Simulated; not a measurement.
# One crystal, many levels of theory: PtS2 (1T monolayer)

What gap does each level of theory give for PtS2 (1T monolayer), and in what time?

Calculated with an electronic-structure code; density functionals, hybrids and G0W0, plane waves, PAW.

Most raw output is cut from this account.

## (1) Set-up

The cell holds 3 atoms: 1 Pt and 2 S. Its edges and angles: a = 3.541 Å, b = 3.541 Å, c = 28.200 Å, α = 90.0°, β = 90.0°, γ = 120.0°. Vacuum lies along c.

The structure was relaxed with PBE-D3(BJ). The runs that relaxed it are not among those shown. Spin-orbit coupling is left out unless a step names it. The default PAW set here is soft_2. Its files were made with PBE. The Coulomb interaction is cut off across the vacuum.

## (2) PBE on the 6×6×1 mesh

Levels along a band path and on the mesh show where this functional puts the band edges.

This step: DFT, PBE, plane waves, PAW.

Input file input.yaml:

```yaml
crystal:
  lattice:
    - [3.5414133322, 0.0, 0.0]
    - [-1.7707066661, 3.066953911, 0.0]
    - [0.0, 0.0, 28.2]
  atoms:
    - { symbol: Pt, position: [0.0, 0.0, 0.5] }
    - { symbol: S, position: [0.3333333333, 0.6666666667, 0.5440360165] }
    - { symbol: S, position: [0.6666666667, 0.3333333333, 0.4559639835] }
  periodic: [true, true, false]
kpoints:
  mp_grid: { grid: [6, 6, 1] }
  band_path:
    path:
      - [0, 0, 0]
      - [0.5, 0, 0]
      - [0.3333333333333, 0.3333333333333, 0]
      - [0, 0, 0]
    npoints: 10
hamiltonian:
  xc: pbe
scf:
  occupations: { method: fermi_dirac, width: 0.02 }
  n_extra_bands: 5
output:
  eigenvalues: true
  write_density: true
  write_potential: true
  elf: true
  volumetric_format: npy
```

Command:

```console
$ dft run input.yaml --threads 4 --pin off --max-ram 17510MiB --backend cpu --events-out ev --progress --plain --runs-dir out
```

Run time: 2.8 s. Hardware: 4 threads of Arm Neoverse V1, shared host; peak memory 0.52 GiB; 8.9 s of CPU time.

Numbers from this step:

| Item | Value |
| --- | --- |
| filled bands | 15 |
| gap | 1.820 eV |
| valence top at | k = (0.150, 0.000, 0.000) |
| conduction bottom at | k = (0.250, 0.000, 0.000) |
| least direct gap | 1.941 eV |
| cell height | 28.20 Å |
| thickness between outer atoms | 2.484 Å |
| ionisation potential (top face) | 6.361 eV |
| electron affinity (top face) | 4.541 eV |

Over mesh and path the gap is 1.820 eV, from k = (0.150, 0.000, 0.000) to k = (0.250, 0.000, 0.000). The least direct gap found is 1.941 eV, at k = (0.200, 0.000, 0.000). On the 6×6×1 mesh alone the same run gives 2.082 eV, so that mesh misses an edge of PBE: 2.082 − 1.820 = +0.262 eV. The program's warnings for this run: xc potential rough in thin density.

## (3) PBE+SOC on the 6×6×1 mesh

This run has two-component orbitals with spin-orbit coupling.

This step: DFT, PBE with spin-orbit coupling, plane waves, PAW.

input.yaml, the sections that differ from step 2:

```yaml
kpoints:
  mp_grid: { grid: [6, 6, 1] }
  band_path:
    path:
      - [0.0, 0.0, 0.0]
      - [0.5, 0.0, 0.0]
      - [0.3333333333, 0.3333333333, 0.0]
      - [0.15, 0.0, 0.0]
      - [0.25, 0.0, 0.0]
      - [0.2, 0.0, 0.0]
    npoints: 1
scf:
  occupations: { method: fixed }
  n_extra_bands: 10
magnetization:
  noncollinear: true
  spin_orbit: true
# crystal, hamiltonian, output: as in step 2
```

Run time: 9.9 s. Hardware: 4 threads; peak memory 1.1 GiB; 38 s of CPU time.

This step gave:

```
gap                             : 1.781 eV
valence top at                  : k = (0.150, 0.000, 0.000)
conduction bottom at            : k = (0.250, 0.000, 0.000)
least direct gap                : 1.861 eV
cell height                     : 28.20 Å
thickness between outer atoms   : 2.484 Å
ionisation potential (top face) : 6.290 eV
electron affinity (top face)    : 4.509 eV
```

Over mesh and listed points the gap is 1.781 eV, from k = (0.150, 0.000, 0.000) to k = (0.250, 0.000, 0.000). The least direct gap found is 1.861 eV, at k = (0.200, 0.000, 0.000). On the 6×6×1 mesh alone the same run gives 2.020 eV, so that mesh misses an edge of PBE+SOC: 2.020 − 1.781 = +0.239 eV. PBE+SOC against PBE: 1.781 − 1.820 = −0.039 eV, with the same mesh, set of files (read in its fully relativistic form for the spin-orbit run) and cutoff, and both edges at the same k points. The spin-orbit run sees mesh and listed points alone, so its gap is an upper bound: the coupling can move an edge off these points, and the change over the zone, its sign included where it is small, is not known. The program's warnings for this run: xc potential rough in thin density.

## (4) HSE06 on the 6×6×1 mesh

HSE06 mixes in a quarter of exact exchange at short range.

This step: DFT, HSE06, plane waves, PAW.

input.yaml: that of step 3 with these lines changed.

```diff
@@ -22,14 +22,7 @@
 hamiltonian:
-  xc: pbe
+  xc: hse06
 scf:
   occupations: { method: fixed }
-  n_extra_bands: 10
-magnetization:
-  noncollinear: true
-  spin_orbit: true
+  n_extra_bands: 5
 output:
   eigenvalues: true
-  write_density: true
-  write_potential: true
-  elf: true
-  volumetric_format: npy
```

It took 66 s on 4 threads; peak memory 3.7 GiB; 4 min of CPU time.

This step gave:

- gap: 2.676 eV
- valence top at: k = (0.167, 0.167, 0.000)
- conduction bottom at: k = (0.250, 0.000, 0.000)
- least direct gap: 2.857 eV
- ionisation potential (top face): 7.048 eV
- electron affinity (top face): 4.372 eV
- exact-exchange fraction: 0.25

Over mesh and listed points the gap is 2.676 eV, from k = (0.167, 0.167, 0.000) to k = (0.250, 0.000, 0.000). The least direct gap found is 2.857 eV, at k = (0.250, 0.000, 0.000). On the 6×6×1 mesh alone the same run gives 2.937 eV, so that mesh misses an edge of HSE06: 2.937 − 2.676 = +0.261 eV. HSE06 against PBE: 2.676 − 1.820 = +0.856 eV. Mesh, set of files and cutoff are the same, but the valence top lies at another k point, so this need not be the shift of one pair of states.

## (5) G0W0@PBE, 6×6×1 mesh, 283 empty bands, screening to 55 eV

G0W0 replaces the xc potential by a self-energy built once from the orbitals of the start. Levels are corrected in the window of bands that the input names, at points of the mesh.

This step: G0W0 on PBE, plane waves, PAW.

Input file input.yaml:

```yaml
crystal:
  lattice:
    - [3.5414133322, 0.0, 0.0]
    - [-1.7707066661, 3.066953911, 0.0]
    - [0.0, 0.0, 28.2]
  atoms:
    - { symbol: Pt, position: [0.0, 0.0, 0.5] }
    - { symbol: S, position: [0.3333333333, 0.6666666667, 0.5440360165] }
    - { symbol: S, position: [0.6666666667, 0.3333333333, 0.4559639835] }
  periodic: [true, true, false]
kpoints:
  mp_grid: { grid: [6, 6, 1] }
hamiltonian:
  xc: pbe
scf:
  occupations: { method: fixed }
  convergence: { dr2_threshold: 1.0e-10 }
gw:
  n_empty_bands: 283
  ecut_chi: 55.0
  qp_bands: [v2, c2]
  qp_kpoints: band_edges
  screening: { model: contour_deformation }
```

Run time: 56 s. Hardware: 4 threads; peak memory 1.6 GiB.

Numbers from this step:

```
bands summed                                    : 298
plane waves in the screening matrix             : 287
G0W0 gap over the corrected points              : 3.106 eV
k of the valence top                            : 0.1667, 0.1667, 0
k of the conduction bottom                      : 0, 0.1667, 0
starting gap on the mesh                        : 2.082 eV
Z at the valence top                            : 0.7166
Z at the conduction bottom                      : 0.7309
least direct G0W0 gap over the corrected points : 3.121 eV
```

Over 6 of 7 irreducible mesh points the G0W0 gap is 3.106 eV, from k = (0.167, 0.167, 0.000) to k = (0.000, 0.167, 0.000). The PBE gap of this run on the mesh is 2.082 eV. The two states that bound the G0W0 gap lie that far apart at the start, so the correction of the gap is 3.106 − 2.082 = +1.024 eV.

## (6) Gap and time by level

Each gap is the least one over the points named; times are wall times on shared hosts, not benchmarks. A G0W0 time includes the run's own self-consistent start. Runs with listed points see these and the mesh alone, so an edge that moves elsewhere is missed. Rows marked * are further runs, not shown as steps, whose inputs differ from the G0W0 step on the same start in the columns given; solver thresholds can differ too.

```
    level   mesh       files, cutoff  bands summed, screening                          points  gap (eV)            valence top      conduction bottom  least direct gap (eV)   time
      PBE  6×6×1  soft_2 PAW, 420 eV                        -                   mesh and path     1.820  (0.150, 0.000, 0.000)  (0.250, 0.000, 0.000)                  1.941  2.8 s
  PBE+SOC  6×6×1  soft_2 PAW, 420 eV                        -          mesh and listed points     1.781  (0.150, 0.000, 0.000)  (0.250, 0.000, 0.000)                  1.861  9.9 s
    HSE06  6×6×1  soft_2 PAW, 420 eV                        -          mesh and listed points     2.676  (0.167, 0.167, 0.000)  (0.250, 0.000, 0.000)                  2.857   66 s
G0W0@PBE*  6×6×1  soft_2 PAW, 420 eV               129, 30 eV  6 of 7 irreducible mesh points     3.087  (0.167, 0.167, 0.000)  (0.000, 0.167, 0.000)                  3.123   15 s
 G0W0@PBE  6×6×1  soft_2 PAW, 420 eV               298, 55 eV  6 of 7 irreducible mesh points     3.106  (0.167, 0.167, 0.000)  (0.000, 0.167, 0.000)                  3.121   56 s
```

## (7) Results

| Property | Result |
| --- | --- |
| PBE, over mesh and path | 1.820 eV |
| PBE+SOC, over mesh and listed points | 1.781 eV |
| HSE06, over mesh and listed points | 2.676 eV |
| G0W0@PBE (298 bands, 6×6×1), over 6 of 7 irreducible mesh points | 3.106 eV |
| known limits | finite bands, screening cutoff and k mesh; no spin-orbit coupling in G0W0; no spin polarisation; screening cutoff under 40 eV in some runs |

What this shows: The rows run from 1.781 eV (PBE+SOC) to 3.106 eV (G0W0@PBE (298 bands, 6×6×1)). They differ in bands and screening cutoff of G0W0 and the points over which the gap was sought as well as in level, so only pairs that share these are like for like. PBE+SOC against PBE: 1.781 − 1.820 = −0.039 eV, with the same mesh, set of files (read in its fully relativistic form for the spin-orbit run) and cutoff, and both edges at the same k points. The spin-orbit run sees mesh and listed points alone, so its gap is an upper bound: the coupling can move an edge off these points, and the change over the zone, its sign included where it is small, is not known. G0W0@PBE (298 bands, 6×6×1) moves the gap of its own start on the mesh by 3.106 − 2.082 = +1.024 eV, between the same two levels. Over mesh and path, PBE puts the valence top at k = (0.150, 0.000, 0.000) and conduction bottom at k = (0.250, 0.000, 0.000), where no G0W0 correction was computed. The G0W0 gap over the whole zone is therefore not known from this run; at its settings it can only be equal to or under the 3.106 eV found, and no correction is carried over from another point. For the start itself the gap is 1.820 eV over mesh and path and 2.082 eV on the mesh of the G0W0 run. What spin-orbit coupling does to the G0W0 levels was not computed, so no sum with the G0W0 gap is formed. For G0W0@PBE: from 129 bands and 30 eV to 298 bands and 55 eV the gap moves by 3.106 − 3.087 = +0.019 eV; bands and screening cutoff rise together, so their parts are not told apart. Two runs can't test a law of convergence, so the limit is not known. The G0W0 runs are scalar-relativistic. The runs have no spin polarisation, and the cell holds Pt; whether a magnetic state lies lower is not shown here. Where d states form a band edge, one-shot GW is known to depend on its start; the orbital character of the edges was not analysed here. No pair of G0W0 runs that differ in the mesh alone is shown (6×6×1 is a supercell whose nearest images lie 21 Å apart), so the error from the mesh is not known here. G0W0 is shown with one set of atomic data (soft_2 PAW), so the error from the files is not known here. A screening cutoff under 40 eV is crude: G0W0@PBE with 129 bands at 30 eV.

[Paths, hosts, dates, memory and timing lines, banners, echoed tables and standing remarks are left out of the program output.]

[Logs are printed without paths, hosts, clocks, repeated set-up lines and the standing remarks that a program may print on its own settings, such as how far it seeks lower states.]

[Runs of the session that timed out or met a known fault of the program may be left out.]

[Cells called generated may have been cut or substituted from an entry of the Crystallography Open Database or the Materials Project.]

[Hosts, paths, dates, database ids (printed as entryN), source tags and the programs' standing remarks are cut or masked in the printed files.]
